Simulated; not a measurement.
# The antimonene bilayer (AB) between two gates, part 2 of 2

Aim: screening and gap of the neutral antimonene bilayer (AB) between oppositely charged gates.

Plane-wave DFT, PBE-D3(BJ), built-in PAW.

So far, gap, the smaller of path and mesh (eV): 0.137 in steps 3, 4, 5, 6 and 7.

## (8) Gated layer, displacement field -1.81 V/nm (continued)

The density of states has structure finer than the step of the table below, so its rows give means over 0.1 eV, whole bins alone (the curve runs from -3 to 1.8 eV). Peaks (eV: height): -2.76: 5.76, -2.44: 8.47, -2.38: 9.42, -2.19: 6.23, 1.08: 5.73, 1.47: 6.15, 1.59: 7.30.

Table of density of states by energy, zero at the Fermi level of the run, which the smearing sets inside the gap; means over each step:

```csv
energy (eV),density of states (states/eV a cell)
-2.9,3.97
-2.8,4.39
-2.7,3.39
-2.6,2.30
-2.5,2.22
-2.4,7.38
-2.3,4.45
-2.2,3.40
-2.1,2.68
-2.0,2.67
-1.9,2.50
-1.8,2.72
-1.7,3.01
-1.6,3.79
-1.5,3.53
-1.4,2.63
-1.3,2.83
-1.2,2.21
-1.1,1.13
-1.0,0.818
-0.9,0.656
-0.8,0.563
-0.7,0.495
-0.6,0.445
-0.5,0.394
-0.4,0.385
-0.3,0.414
-0.2,0.458
-0.1,0.624
0.0,0
0.1,0.745
0.2,1.17
0.3,1.25
0.4,1.20
0.5,2.79
0.6,4.61
0.7,4.27
0.8,4.23
0.9,2.98
1.0,3.04
1.1,4.57
1.2,3.58
1.3,5.17
1.4,4.98
1.5,5.27
1.6,5.78
1.7,2.73
```

The gap, the smaller of path and mesh, is 0.137 eV.

## (9) The series together

This step: plane-wave DFT, PBE-D3(BJ), built-in PAW; response to a displacement field between two gates.

The potential behind each gate is read from every run and counted from the uncharged case.

This step gave:

* electrostatic distance between the gates: 7.377 Å
* geometric distance between the gates: 15.49 Å

Electron's potential behind the upper gate less behind the lower, less the value without field. Step of the electron's potential energy between the gates against displacement field D/eps0:

| displacement field D/eps0 (V/nm) | step of the electron's potential energy between the gates (eV) |
| --- | --- |
| -1.81 | -1.34 |
| 0.00 | 0 |
| 0.90 | 0.668 |
| 1.81 | 1.34 |
| 2.71 | 2.00 |
| 3.62 | 2.67 |

The smaller of the gaps on the path and on the k-mesh, counted as 0 under 0.03 eV. Table of gap by displacement field D/eps0:

| displacement field D/eps0 (V/nm) | gap (eV) |
| --- | --- |
| -1.81 | 0.137 |
| 0.00 | 0.137 |
| 0.90 | 0.137 |
| 1.81 | 0.137 |
| 2.71 | 0.137 |
| 3.62 | 0.137 |

By hand: 3.62 V/nm over the 15.49 Å between the sheets would give 5.60 V in vacuum; the run has 2.67 V, as over 7.38 Å.

## (10) Varying the input

This step: plane-wave DFT, PBE-D3(BJ), built-in PAW.

A run with a changed input: it repeats the earlier run at 0.905 V/nm with scf.algorithm to direct_min, scf.eigensolver.kind to davidson, basis.precision to f64 and scf.mixing.preconditioner to ldos.

File input.yaml:

```yaml
crystal:
  lattice:
    - [4.1927781119, 0.0, 0.0]
    - [-2.0963890559, 3.6310523573, 0.0]
    - [0.0, 0.0, 41.7868934471]
  atoms:
    - { symbol: Sb, position: [0.6666666667, 0.3333333333, 0.4343467174] }
    - { symbol: Sb, position: [0.3333333333, 0.6666666667, 0.4722513506] }
    - { symbol: Sb, position: [0.0, 0.0, 0.5277486494] }
    - { symbol: Sb, position: [0.6666666667, 0.3333333333, 0.5656532826] }
  periodic: [true, true, false]
  symmetry: { detect: true }
kpoints:
  mp_grid: { grid: [42, 42, 1] }
  band_path:
    path: [[0, 0, 0], [0.5, 0, 0], [0.33333333, 0.33333333, 0], [0, 0, 0]]
    npoints: 16
hamiltonian:
  xc: pbe
  dispersion: d3bj
scf:
  occupations: { method: fermi_dirac, width: 0.02585 }
  convergence: { dr2_threshold: 1.0e-10 }
  algorithm: direct_min
  eigensolver: { kind: davidson }
  mixing: { preconditioner: ldos }
output:
  forces: true
  eigenvalues: true
  write_potential: true
  write_density: true
  volumetric_format: npy
external_charges:
  - { charge: 0, barrier: 10, axis: 3, height: 27.137, sigma: 0.25 }
  - { charge: -0.007612, axis: 3, height: 28.637, sigma: 0.5 }
  - { charge: 0, barrier: 10, axis: 3, height: 14.65, sigma: 0.25 }
  - { charge: 0.007612, axis: 3, height: 13.15, sigma: 0.5 }
basis:
  precision: f64
```

On the command line:

```sh
> dft run input.yaml --threads 4 --pin off --max-ram 16384MiB --backend cpu --events-out ev --progress --plain --runs-dir out
```

The job ended after 8.5 min (4 threads of Arm Neoverse V1, shared host; peak memory 5.7 GiB).

This step gave:

| Quantity | Value |
| --- | --- |
| energy at zero smearing | -25939.0241 eV |
| gap along the path | 0.1584 eV |
| smallest direct gap along the path | 0.5458 eV |
| potential beyond the upper barrier and gate, less the barrier, from the Fermi level | 4.149 eV |

The electronic bands at the labelled points (eV, zero at the Fermi level of the run, which the smearing sets inside the gap):

```csv
point,band 27,band 28,band 29,band 30,band 31,band 32,band 33,band 34
Γ,-1.49,-1.18,-1.18,-0.40,0.15,0.99,0.99,1.87
halfway,-2.59,-1.98,-1.83,-1.23,0.41,1.55,1.57,2.17
M,-3.20,-2.87,-2.36,-1.62,0.25,0.79,1.52,1.72
halfway,-3.60,-3.30,-2.32,-1.65,0.48,1.35,1.51,2.60
K,-3.53,-2.76,-2.75,-2.18,0.97,0.98,1.68,3.46
halfway,-2.89,-2.87,-1.74,-0.91,0.53,1.49,1.81,2.25
Γ,-1.49,-1.18,-1.18,-0.40,0.15,0.99,0.99,1.87
```

```
                                                                                quantity  this run  earlier run  difference
                                                                 gap along the path (eV)    0.1584       0.1584           0
                                                 smallest direct gap along the path (eV)    0.5458       0.5458      1.0e-6
potential beyond the upper barrier and gate, less the barrier, from the Fermi level (eV)     4.149        4.149           0
```

Nothing in the table moves by 0.01 in its unit. The run took 9 SCF cycles against 13.

On this path the gap is indirect, 0.16 eV, with the valence top between K and Γ and the conduction bottom between Γ and M. The least direct gap is 0.55 eV.

## (11) A changed input

An input spoilt on purpose, to show how the run answers: it repeats the earlier run at 0.905 V/nm with scf.max_iter to 2.

input.yaml, as its differences from that of step 10:

```diff
@@ -23,5 +23,3 @@
   convergence: { dr2_threshold: 1.0e-10 }
-  algorithm: direct_min
-  eigensolver: { kind: davidson }
-  mixing: { preconditioner: ldos }
+  max_iter: 2
 output:
@@ -37,3 +35 @@
   - { charge: 0.007612, axis: 3, height: 13.15, sigma: 0.5 }
-basis:
-  precision: f64
```

The job ended after 89 s (4 threads; peak memory 2.7 GiB).

The program's message: “Error: did not converge after 2 iterations: dr2 = 1.44e0 (threshold 1.00e-10), under the density mixer `msr1`, which `scf.mixing.algorithm: auto` chose by the deck's other keys (type `scf.mixing.algor …”

The fault put into the input: too few SCF iterations.

## (12) Outcome

```
gap with uncharged gates                 : 0.137 eV
electrostatic distance between the gates : 7.38 Å
geometric distance between the gates     : 15.5 Å
gap at 3.62 V/nm                         : 0.137 eV
```

What this shows: The gap goes from 0.14 to 0.14 eV at 3.6 V/nm. The layers screen the field: the voltage is that of a vacuum gap 8.1 Å narrower than the real distance. The gates are charged sheets behind model barriers, not atoms. Gaps are the smaller of those on the path and on the mesh; band edges between these points would make them smaller still. Spin-orbit coupling is left out, which matters for the bands of elements this heavy. After relaxation neighbouring layers come as close as 2.3 Å along the normal, so they are bonded in part and no longer a van der Waals stack.

[Logs are printed without paths, hosts, clocks, repeated set-up lines and the standing remarks that a program may print on its own settings, such as how far it seeks lower states.]

[Hosts, paths, dates, database ids (printed as entryN), source tags and the programs' standing remarks are cut or masked in the printed files.]

[Maps of the electrostatic potential energy from the program leave out the sawtooth potential of an applied field or a dipole correction, so their vacuum need not be flat; planar profiles and work functions include it.]
